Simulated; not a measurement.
# Simulated STM of Fe(100)-c(2x2)-Pb surface alloy

Aim: Tersoff-Hamann images and vacuum spectra of Fe(100)-c(2x2)-Pb surface alloy.

Calculated with an electronic-structure code; plane-wave DFT, PBE, built-in PAW, in the first sound run; inputs show where later runs differ.

This is a report of a sequence of runs, with most program output left out.

## (1) The starting structure

The cell holds 10 atoms: 9 Fe and 1 Pb. Cell: a = 4.059 Å, b = 4.059 Å, c = 23.264 Å, α = 90.0°, β = 90.0°, γ = 90.0°. Vacuum lies along c.

## (2) Relaxing the slab

The structure is relaxed first, because levels and dipoles at a surface follow the positions of the outer atoms.

input.yaml

```yaml
crystal:
  lattice:
    - [4.058792924, 0.0, 0.0]
    - [0.0, 4.058792924, 0.0]
    - [0.0, 0.0, 23.264]
  atoms:
    - { symbol: Fe, position: [0.0, 0.0, 0.3653713893], spin: 2.5 }
    - { symbol: Fe, position: [0.5, 0.5, 0.3653713893], spin: 2.5 }
    - { symbol: Fe, position: [0.0, 0.5, 0.4270546768], spin: 2.5 }
    - { symbol: Fe, position: [0.5, 0.0, 0.4270546768], spin: 2.5 }
    - { symbol: Fe, position: [0.0, 0.0, 0.4887379642], spin: 2.5 }
    - { symbol: Fe, position: [0.5, 0.5, 0.4887379642], spin: 2.5 }
    - { symbol: Fe, position: [0.0, 0.5, 0.5504212517], spin: 2.5 }
    - { symbol: Fe, position: [0.5, 0.0, 0.5504212517], spin: 2.5 }
    - { symbol: Fe, position: [0.0, 0.0, 0.6121045392], spin: 2.5 }
    - { symbol: Pb, position: [0.5, 0.5, 0.6346286107] }
magnetization:
  spin_polarized: true
kpoints:
  mp_grid: { grid: [7, 7, 1] }
hamiltonian:
  xc: pbe
scf:
  occupations: { method: fermi_dirac, width: 0.1 }
  convergence: { dr2_threshold: 1.0e-08 }
efield:
  axis: 3
  dipole_correction: true
  ramp_position: 0.97
  ramp_width: 0.06
relax:
  f_tol: 0.015
  max_steps: 90
  constraints: [{ sites: [0, 1, 2, 3] }]
output:
  write_potential: true
  write_density: true
  volumetric_format: npy
```

The run is started by

```bash
> dft run input.yaml --threads 4 --pin off --max-ram 6144MiB --backend cpu --events-out ev --progress --plain --runs-dir out
```

The job ended after 41 s (4 threads of AMD EPYC 9R45 (Zen 5), shared host; peak memory 1.5 GiB; 2.5 min of CPU time).

Step by step:

| step | energy less that of the first step (eV) | largest force component (eV/Å) |
| --- | --- | --- |
| 1 | 0.0000 | 0.6293 |
| 2 | -0.0450 | 0.2847 |
| 3 | -0.0552 | 0.0157 |
| 4 | -0.0553 | 0.0009 |

Forces are held to the 8 operations that the run works with; a distortion that breaks them can't arise in this run.

The atoms that moved most (Å):

| atom | dx | dy | dz | length |
| --- | --- | --- | --- | --- |
| Fe9 | 0.000 | 0.000 | -0.126 | 0.126 |
| Pb10 | 0.000 | 0.000 | 0.065 | 0.065 |
| Fe7 | 0.000 | 0.000 | -0.030 | 0.030 |
| Fe8 | 0.000 | 0.000 | -0.030 | 0.030 |
| Fe6 | 0.000 | 0.000 | -0.009 | 0.009 |

This step gave:

```yaml
energy_at_zero_smearing: -52226.7892 eV
total_moment: 22.96 μB
work_function_upper_face: 4.008 eV
work_function_lower_face: 3.907 eV
dipole_along_the_normal: -0.009165 e·Å
step_between_the_vacuum_levels: 0.1007 eV
```

Site moment by atom:

| atom | site moment (μB) |
| --- | --- |
| Fe1 | 2.98 |
| Fe2 | 2.97 |
| Fe3 | 2.44 |
| Fe4 | 2.44 |
| Fe5 | 2.44 |
| Fe6 | 2.46 |
| Fe7 | 2.31 |
| Fe8 | 2.31 |
| Fe9 | 2.58 |
| Pb10 | -0.06 |

The relaxation took 4 steps and lowered the energy by 0.055 eV; the largest force on the free atoms ends at 9.0e-4 eV/Å.

The work function of the upper face is 4.01 eV.

## (3) Band densities for the images

This step: plane-wave DFT, PBE, built-in PAW; Tersoff-Hamann images.

In the Tersoff-Hamann model the current follows the density of the states between the Fermi level and the bias, at the tip's place. That density is a faint tail, so the mesh is dense, empty bands are added and converged tightly, and narrow windows give the spectrum.

input.yaml

```yaml
crystal:
  lattice:
    - [4.058792924, 0.0, 0.0]
    - [0.0, 4.058792924, 0.0]
    - [0.0, 0.0, 23.264]
  atoms:
    - { symbol: Fe, position: [0.0, 0.0, 0.3653713893], spin: 2.5 }
    - { symbol: Fe, position: [0.5, 0.5, 0.3653713893], spin: 2.5 }
    - { symbol: Fe, position: [0.0, 0.5, 0.4270546768], spin: 2.5 }
    - { symbol: Fe, position: [0.5, 0.0, 0.4270546768], spin: 2.5 }
    - { symbol: Fe, position: [0.0, 0.0, 0.4886710401], spin: 2.5 }
    - { symbol: Fe, position: [0.5, 0.5, 0.4883688892], spin: 2.5 }
    - { symbol: Fe, position: [0.0, 0.5, 0.549131315], spin: 2.5 }
    - { symbol: Fe, position: [0.5, 0.0, 0.549131315], spin: 2.5 }
    - { symbol: Fe, position: [0.0, 0.0, 0.6066823192], spin: 2.5 }
    - { symbol: Pb, position: [0.5, 0.5, 0.6374233571] }
magnetization:
  spin_polarized: true
kpoints:
  mp_grid: { grid: [16, 16, 1] }
hamiltonian:
  xc: pbe
scf:
  occupations: { method: fermi_dirac, width: 0.05 }
  convergence: { dr2_threshold: 1.0e-09 }
  n_extra_bands: 22
efield:
  axis: 3
  dipole_correction: true
  ramp_position: 0.97
  ramp_width: 0.06
output:
  band_densities:
    - { e_range: [-0.05, 0] }
    - { e_range: [-0.4, 0] }
    - { e_range: [-1.2, 0] }
    - { e_range: [0, 0.05] }
    - { e_range: [0, 0.4] }
    - { e_range: [0, 1.2] }
    - { e_range: [-2.0, -1.8] }
    - { e_range: [-1.8, -1.6] }
    - { e_range: [-1.6, -1.4] }
    - { e_range: [-1.4, -1.2] }
    - { e_range: [-1.2, -1.0] }
    - { e_range: [-1.0, -0.8] }
    - { e_range: [-0.8, -0.6] }
    - { e_range: [-0.6, -0.4] }
    - { e_range: [-0.4, -0.2] }
    - { e_range: [-0.2, 0.0] }
    - { e_range: [0.0, 0.2] }
    - { e_range: [0.2, 0.4] }
    - { e_range: [0.4, 0.6] }
    - { e_range: [0.6, 0.8] }
    - { e_range: [0.8, 1.0] }
    - { e_range: [1.0, 1.2] }
    - { e_range: [1.2, 1.4] }
    - { e_range: [1.4, 1.6] }
    - { e_range: [1.6, 1.8] }
    - { e_range: [1.8, 2.0] }
  band_residual_tolerance: 0.0001
  dos: { projected: true, e_range: [-5, 4] }
  write_potential: true
  write_density: true
  volumetric_format: npy
```

Wall time 1.7 min (4 threads); peak memory 3.7 GiB.

Numbers from this step:

```
energy at zero smearing        : -52226.7908 eV
total moment                   : 23.15 μB
work function, upper face      : 4.005 eV
work function, lower face      : 3.893 eV
dipole along the normal        : -0.01020 e·Å
decay constant at -0.05 V      : 1.050 Å⁻¹
decay constant at -0.4 V       : 1.085 Å⁻¹
decay constant at -1.2 V       : 1.127 Å⁻¹
decay constant at +0.05 V      : 1.114 Å⁻¹
decay constant at +0.4 V       : 1.070 Å⁻¹
decay constant at +1.2 V       : 1.015 Å⁻¹
step between the vacuum levels : 0.1121 eV
```

Tip height over the top atom over a1 and a2. Constant current at the density 5.575e-07 e/Å^3, sample bias +0.05 V, tip polarisation 0.4 along the up spin.

Values in Å, 12 rows by 16 columns, each cell a mean:
```
4.39 4.39 4.40 4.42 4.43 4.44 4.45 4.46 4.46 4.46 4.45 4.44 4.42 4.41 4.40 4.39
4.40 4.41 4.42 4.44 4.45 4.47 4.49 4.49 4.50 4.49 4.48 4.46 4.45 4.43 4.41 4.40
4.41 4.42 4.44 4.47 4.49 4.52 4.54 4.55 4.55 4.54 4.53 4.51 4.48 4.46 4.43 4.42
4.43 4.44 4.47 4.50 4.53 4.56 4.58 4.59 4.59 4.59 4.57 4.54 4.51 4.48 4.45 4.44
4.44 4.46 4.49 4.52 4.56 4.59 4.61 4.63 4.63 4.62 4.60 4.58 4.54 4.51 4.47 4.45
4.45 4.47 4.50 4.53 4.57 4.60 4.63 4.64 4.64 4.64 4.62 4.59 4.55 4.52 4.48 4.46
4.45 4.46 4.49 4.53 4.57 4.60 4.62 4.64 4.64 4.63 4.61 4.58 4.55 4.51 4.48 4.46
4.44 4.45 4.48 4.51 4.55 4.58 4.60 4.62 4.62 4.61 4.59 4.57 4.53 4.50 4.47 4.45
4.42 4.44 4.46 4.49 4.52 4.54 4.56 4.57 4.58 4.57 4.55 4.53 4.50 4.47 4.45 4.43
4.41 4.42 4.43 4.46 4.48 4.50 4.52 4.53 4.53 4.52 4.51 4.49 4.47 4.44 4.42 4.41
4.39 4.40 4.41 4.43 4.44 4.46 4.47 4.48 4.48 4.48 4.47 4.45 4.43 4.42 4.40 4.40
4.39 4.39 4.40 4.41 4.42 4.44 4.45 4.45 4.45 4.45 4.44 4.43 4.42 4.41 4.40 4.39
```
Columns: a1 from 0 to 0.967; rows upwards: a2 from 0 to 0.967.

Tip height over the top atom over a1 and a2. Constant current at the density 1.112e-04 e/Å^3, sample bias +0.4 V, tip polarisation 0.4 along the up spin.

Values in Å, 12 rows by 16 columns, each cell a mean:
```
2.80 2.81 2.82 2.84 2.86 2.88 2.89 2.90 2.90 2.90 2.89 2.87 2.85 2.83 2.81 2.80
2.81 2.83 2.85 2.88 2.91 2.94 2.96 2.98 2.98 2.97 2.95 2.93 2.90 2.86 2.84 2.82
2.84 2.85 2.89 2.94 2.98 3.02 3.06 3.07 3.08 3.07 3.04 3.01 2.96 2.92 2.87 2.84
2.86 2.88 2.93 2.99 3.05 3.10 3.13 3.15 3.16 3.14 3.12 3.07 3.02 2.96 2.91 2.87
2.88 2.91 2.96 3.03 3.10 3.15 3.19 3.21 3.21 3.20 3.17 3.13 3.07 3.00 2.93 2.89
2.88 2.92 2.98 3.05 3.12 3.17 3.21 3.23 3.24 3.23 3.19 3.15 3.09 3.02 2.95 2.90
2.88 2.91 2.97 3.04 3.11 3.16 3.20 3.23 3.23 3.22 3.19 3.14 3.08 3.01 2.94 2.89
2.87 2.90 2.95 3.02 3.08 3.13 3.17 3.19 3.20 3.18 3.15 3.11 3.05 2.99 2.92 2.88
2.85 2.87 2.92 2.97 3.02 3.07 3.10 3.12 3.13 3.11 3.09 3.05 3.00 2.94 2.89 2.86
2.83 2.84 2.87 2.91 2.96 2.99 3.02 3.04 3.04 3.03 3.01 2.98 2.94 2.89 2.86 2.83
2.81 2.82 2.84 2.86 2.89 2.91 2.93 2.94 2.94 2.94 2.92 2.90 2.87 2.85 2.83 2.81
2.80 2.80 2.82 2.83 2.85 2.87 2.88 2.89 2.89 2.88 2.87 2.86 2.84 2.82 2.81 2.80
```
Columns: a1 from 0 to 0.967; rows upwards: a2 from 0 to 0.967.

Tip height over the top atom over a1 and a2. Constant current at the density 4.490e-06 e/Å^3, sample bias +0.4 V.

Ten even steps from '0' (4.40 Å) to '9' (4.62 Å), each cell a mean:
```
000000111222333333322211100000
000001112233333333333221110000
000011222333444444433322211000
011112233444555555544433221111
111122334455566666555443322111
112223345566677777666554332221
222334455667788888776655443322
223334556778888888887765543332
333344566788899999888766544333
333345567788999999988776554333
333445567789999999998776554433
333445567788999999988776554433
333344567788999999988776544333
223344556778889998887765544332
222334455677788888777655443322
122233445566777777766554433222
111222344555666666655544322211
111112233445555555554433221111
000111223334444444443332211100
000001122233334443333222110000
000001112223333333332221110000
000000111222333333322211100000
```
Columns: a1 from 0 to 0.967; rows upwards: a2 from 0 to 0.967.

Tip height over the top atom over a1 and a2. Constant current at the density 4.463e-06 e/Å^3, sample bias -0.4 V, tip polarisation 0.4 along the up spin.

Ten even steps from '0' (4.42 Å) to '9' (4.59 Å), each cell a mean:
```
000000112222333333322221100000
000001112223333333332221110000
000011122333444444433322111000
001112233344555555544333221110
111122334455566666555443322111
112223345566677777666554332221
222233455667778887776655433222
222334556677888888877665543322
333344566788899999888766544333
333345567788999999988776554333
333445567789999999998776554433
333445567788999999988776554433
333344566788999999988766544333
223344556778889998887765544332
222334455677788888777655443322
122233445566777777766554433222
111222334455666666655443322211
111112233444555555544433221111
000111223334444444443332211100
000001122233333433333222110000
000000112222333333322221100000
000000111222333333322211100000
```
Columns: a1 from 0 to 0.967; rows upwards: a2 from 0 to 0.967.

Density over a1 and a2. Constant height 4.5 Å over the top atom, sample bias +0.4 V, tip polarisation 0.4 along the up spin.

Values in units of 1e-6 e/Å³, 12 rows by 16 columns, each cell a mean:
```
3.7 3.7 3.8 3.9 4.0 4.1 4.2 4.2 4.3 4.2 4.2 4.1 4.0 3.9 3.8 3.7
3.8 3.8 3.9 4.0 4.2 4.3 4.4 4.5 4.5 4.4 4.3 4.2 4.1 4.0 3.9 3.8
3.9 4.0 4.1 4.2 4.4 4.6 4.7 4.8 4.8 4.8 4.7 4.5 4.3 4.2 4.0 3.9
4.0 4.1 4.2 4.4 4.7 4.9 5.1 5.2 5.2 5.1 5.0 4.8 4.6 4.3 4.2 4.1
4.1 4.2 4.4 4.6 4.9 5.2 5.4 5.5 5.6 5.5 5.3 5.0 4.8 4.5 4.3 4.2
4.2 4.3 4.5 4.7 5.0 5.3 5.5 5.7 5.7 5.6 5.4 5.2 4.9 4.6 4.4 4.2
4.2 4.3 4.4 4.7 5.0 5.3 5.5 5.6 5.7 5.6 5.4 5.1 4.8 4.6 4.3 4.2
4.1 4.2 4.3 4.6 4.8 5.1 5.3 5.4 5.4 5.4 5.2 5.0 4.7 4.5 4.3 4.1
4.0 4.0 4.2 4.4 4.6 4.8 4.9 5.0 5.1 5.0 4.9 4.7 4.5 4.3 4.1 4.0
3.9 3.9 4.0 4.1 4.3 4.5 4.6 4.7 4.7 4.6 4.5 4.4 4.2 4.1 4.0 3.9
3.7 3.8 3.9 4.0 4.1 4.2 4.3 4.3 4.4 4.3 4.2 4.1 4.0 3.9 3.8 3.8
3.7 3.7 3.8 3.9 4.0 4.1 4.1 4.2 4.2 4.2 4.1 4.0 3.9 3.8 3.8 3.7
```
Columns: a1 from 0 to 0.967; rows upwards: a2 from 0 to 0.967.

Local density of states 4 A over the top atom against energy, zero at the Fermi level; values in e/(Å³ eV):

| energy (eV) | mean over the cell | over Pb (atom 10) | over Fe (atom 9) |
| --- | --- | --- | --- |
| -1.90 | 7.0e-6 | 1.2e-5 | 3.2e-6 |
| -1.70 | 1.1e-5 | 1.5e-5 | 9.3e-6 |
| -1.50 | 7.4e-6 | 1.2e-5 | 4.8e-6 |
| -1.30 | 1.5e-5 | 2.8e-5 | 8.2e-6 |
| -1.10 | 1.4e-5 | 2.9e-5 | 6.8e-6 |
| -0.90 | 4.0e-5 | 5.8e-5 | 3.0e-5 |
| -0.70 | 2.0e-5 | 3.1e-5 | 1.4e-5 |
| -0.50 | 4.1e-5 | 7.1e-5 | 2.3e-5 |
| -0.30 | 2.1e-5 | 3.3e-5 | 1.4e-5 |
| -0.10 | 4.2e-5 | 5.3e-5 | 3.6e-5 |
| -0.03 | 7.9e-5 | 9.1e-5 | 7.4e-5 |
| 0.03 | 3.0e-5 | 4.7e-5 | 2.3e-5 |
| 0.10 | 3.0e-5 | 4.8e-5 | 2.0e-5 |
| 0.30 | 3.6e-5 | 4.6e-5 | 3.1e-5 |
| 0.50 | 8.9e-5 | 9.8e-5 | 8.8e-5 |
| 0.70 | 5.0e-5 | 6.0e-5 | 4.8e-5 |
| 0.90 | 5.8e-5 | 7.8e-5 | 4.8e-5 |
| 1.10 | 9.4e-5 | 1.2e-4 | 8.2e-5 |
| 1.30 | 1.4e-4 | 1.6e-4 | 1.3e-4 |
| 1.50 | 1.6e-4 | 2.1e-4 | 1.4e-4 |
| 1.70 | 2.0e-4 | 2.9e-4 | 1.4e-4 |
| 1.90 | 1.7e-4 | 2.0e-4 | 1.4e-4 |

The spin polarisation of the vacuum states at 4 A by energy, zero at the Fermi level:

| energy (eV) | mean over the cell | over Pb (atom 10) | over Fe (atom 9) |
| --- | --- | --- | --- |
| -1.90 | -0.306 | -0.247 | 0.0150 |
| -1.70 | 0.173 | -0.260 | 0.797 |
| -1.50 | -0.180 | -0.310 | 0.225 |
| -1.30 | 0.277 | 0.0486 | 0.611 |
| -1.10 | -0.203 | -0.338 | 0.170 |
| -0.90 | -0.769 | -0.738 | -0.793 |
| -0.70 | -0.757 | -0.730 | -0.747 |
| -0.50 | 0.558 | 0.506 | 0.599 |
| -0.30 | 0.0535 | -0.0939 | 0.283 |
| -0.10 | 0.191 | 0.249 | 0.167 |
| -0.03 | 0.0872 | 0.147 | 0.0719 |
| 0.03 | 0.354 | 0.404 | 0.295 |
| 0.10 | 0.318 | 0.299 | 0.299 |
| 0.30 | -0.269 | -0.385 | -0.111 |
| 0.50 | -0.0348 | 0.229 | -0.253 |
| 0.70 | -0.490 | -0.532 | -0.432 |
| 0.90 | -0.279 | -0.326 | -0.242 |
| 1.10 | 0.325 | 0.378 | 0.187 |
| 1.30 | 0.432 | 0.403 | 0.393 |
| 1.50 | 0.225 | 0.233 | 0.154 |
| 1.70 | 0.885 | 0.849 | 0.898 |
| 1.90 | -0.208 | -0.356 | -0.0120 |

States from -1.2 to 0 eV. Planar mean of the window's density against height over the top atom:

| height over the top atom (Å) | planar mean of the window's density (e/Å³) |
| --- | --- |
| 1.50 | 0.00785 |
| 1.75 | 0.00485 |
| 2.00 | 0.00290 |
| 2.25 | 0.00171 |
| 2.50 | 1.0e-3 |
| 2.75 | 5.8e-4 |
| 3.00 | 3.3e-4 |
| 3.25 | 1.9e-4 |
| 3.50 | 1.1e-4 |
| 3.75 | 6.3e-5 |
| 4.00 | 3.6e-5 |
| 4.25 | 2.0e-5 |
| 4.50 | 1.2e-5 |
| 4.75 | 6.5e-6 |
| 5.00 | 3.7e-6 |
| 5.25 | 2.1e-6 |
| 5.50 | 1.2e-6 |
| 5.75 | 6.6e-7 |
| 6.00 | 3.7e-7 |
| 6.25 | 2.1e-7 |
| 6.50 | 1.2e-7 |
| 6.75 | 6.6e-8 |

Projected DOS per atom over height of the atomic layer and energy from the Fermi level. Layers: Fe2 Fe2 Fe2 Fe2 Fe Pb from below.

Ten even steps from '0' (0.16 states/eV) to '9' (3.67 states/eV), each cell a mean:
```
000000
000000
000001
011001
143301
245321
533451
211231
301131
511111
133310
244551
499971
575661
422241
533331
723471
434341
322221
222100
122100
000000
```
Columns: height of the atomic layer (Å) from 8.5 to 14.8 (not evenly spaced); rows upwards: energy from the Fermi level (eV) from -4.97 to 3.92.

Site moment by atom:

| atom | site moment (μB) |
| --- | --- |
| Fe1 | 3.00 |
| Fe2 | 2.98 |
| Fe3 | 2.46 |
| Fe4 | 2.46 |
| Fe5 | 2.46 |
| Fe6 | 2.50 |
| Fe7 | 2.34 |
| Fe8 | 2.34 |
| Fe9 | 2.58 |
| Pb10 | -0.06 |

Spin density in the ca plane at fractional y = 0.500, with atoms of Fe and Pb within 0.2 Å of it.

Ten even steps from '0' (0.0 e/Å³) to '9' (5.1 e/Å³), each cell a mean:
```
00000000145100002541000000000000000000000000
00000000000000000000000000000000000000000000
00000000000000000000000000000000000000000000
00000110000001000000000000000000000000000000
00001572000015510000000000000000000000000000
00001792000028720000000000000000000000000000
00000231000002200000000000000000000000000000
00000000000000000000000000000000000000000000
00000000000000000000000000000000000000000000
00000000022000001220000000000000000000000000
00000000278200003861000000000000000000000000
```
Columns run along c (16.0 Å, from fractional 0.28 to 0.97 of the cell), rows up along a (4.1 Å). Atoms in or near the plane, at fractional coordinates: Fe at (0.37, 0.50), Fe at (0.43, 0.00), Fe at (0.49, 0.50), Fe at (0.55, 0.00), Pb at (0.64, 0.50).

Band density in the ca plane at fractional y = 0.500, with atoms of Fe and Pb within 0.2 Å of it.

Ten steps, logarithmic in the rise over the least value, from '0' (0.00 × 1e-2 Å⁻³) to '9' (8.65 × 1e-2 Å⁻³), each cell a mean:
```
00111012688621126884111111100000000000000000
00111112455421113542222221100000000000000000
01122233322211212222222222110000000000000000
01234564211124421111211222210000000000000000
01236896310147631111112322211000000000000000
01236997310147741011112321211000000000000000
01235775310136531111112222211000000000000000
01123443211112221111222222210000000000000000
01111123333321112332222222110000000000000000
00111112577521124763111111100000000000000000
00110001699611127994111111100000000000000000
```
Columns run along c (16.0 Å, from fractional 0.28 to 0.97 of the cell), rows up along a (4.1 Å). Atoms in or near the plane, at fractional coordinates: Fe at (0.37, 0.50), Fe at (0.43, 0.00), Fe at (0.49, 0.50), Fe at (0.55, 0.00), Pb at (0.64, 0.50).

Band density in the ca plane at fractional y = 0.500, with atoms of Fe and Pb within 0.2 Å of it.

Ten steps, logarithmic in the rise over the least value, from '0' (0.00 Å⁻³) to '9' (0.62 Å⁻³), each cell a mean:
```
00011112588621136984211000000000000000000000
00111222465421124663211111000000000000000000
00112333222222222332111111100000000000000000
00124564211246642111110111110000000000000000
00125886211269951101101211110000000000000000
00125896211169951000002211210000000000000000
00124775211257752111101111110000000000000000
00123443221234432221111111110000000000000000
00112222344322223542111111100000000000000000
00111122577521125874211110000000000000000000
00011112599611137995210000000000000000000000
```
Columns run along c (16.0 Å, from fractional 0.28 to 0.97 of the cell), rows up along a (4.1 Å). Atoms in or near the plane, at fractional coordinates: Fe at (0.37, 0.50), Fe at (0.43, 0.00), Fe at (0.49, 0.50), Fe at (0.55, 0.00), Pb at (0.64, 0.50).

By hand: a state at energy E under a flat barrier decays with κ = 0.512 √(barrier in eV) Å⁻¹. For the window at +0.05 V the mean barrier is 4.00 − (+0.03) = 3.98 eV, so κ = 1.02 Å⁻¹ for states at the zone centre; the fit gives 1.11 Å⁻¹. It is larger, as for states with momentum along the surface, which decay faster.

Over the biases and setpoints the corrugation runs from 0.057 to 0.63 Å.

## (4) A changed input

A run with a changed input: it repeats the earlier run that gave the images with kpoints.mp_grid.grid from [16, 16, 1] to [4, 4, 1]; its output block differs too.

input.yaml, the sections that differ from step 3:

```yaml
kpoints:
  mp_grid: { grid: [4, 4, 1] }
output:
  band_densities: [{ e_range: [-0.4, 0] }, { e_range: [0, 0.4] }]
  write_potential: true
  write_density: true
  volumetric_format: npy
# crystal, magnetization, hamiltonian, scf, efield: as in step 3
```

It took 14 s on 4 threads; peak memory 1.4 GiB; 51 s of CPU time.

| quantity | this run | earlier run | difference |
| --- | --- | --- | --- |
| work function, upper face (eV) | 3.985 | 4.005 | -0.020 |
| work function, lower face (eV) | 3.859 | 3.893 | -0.033 |
| dipole along the normal (e·Å) | -0.01142 | -0.01020 | -0.0012 |
| total moment (μB) | 23.25 | 23.15 | 0.10 |
| decay constant at -0.4 V (Å⁻¹) | 1.061 | 1.085 | -0.024 |
| corrugation at -0.4 V, setpoint from 3 Å (Å) | 0.6361 | 0.4528 | 0.18 |
| corrugation at -0.4 V, setpoint from 3 Å, polarised tip (Å) | 0.7370 | 0.4279 | 0.31 |
| decay constant at +0.4 V (Å⁻¹) | 1.081 | 1.070 | 0.011 |
| corrugation at +0.4 V, setpoint from 3 Å (Å) | 0.3470 | 0.4792 | -0.13 |

What moves beyond 0.01 in its unit (for the dipole 0.5 % and 5e-5 e·Å, for corrugations under 0.1 Å a tenth of their size): corrugation at -0.4 V, setpoint from 3 Å, polarised tip (+0.309 Å), dipole along the normal (-0.00122 e·Å), corrugation at -0.4 V, setpoint from 3 Å (+0.183 Å), corrugation at +0.4 V, setpoint from 3 Å (-0.132 Å) and total moment (+0.104 μB), among others.

The change shows in the results, which are not taken further.

(Continued in part 2 of 2.)

[Logs are printed without paths, hosts, clocks, repeated set-up lines and the standing remarks that a program may print on its own settings, such as how far it seeks lower states.]

[Hosts, paths, dates, database ids (printed as entryN), source tags and the programs' standing remarks are cut or masked in the printed files.]
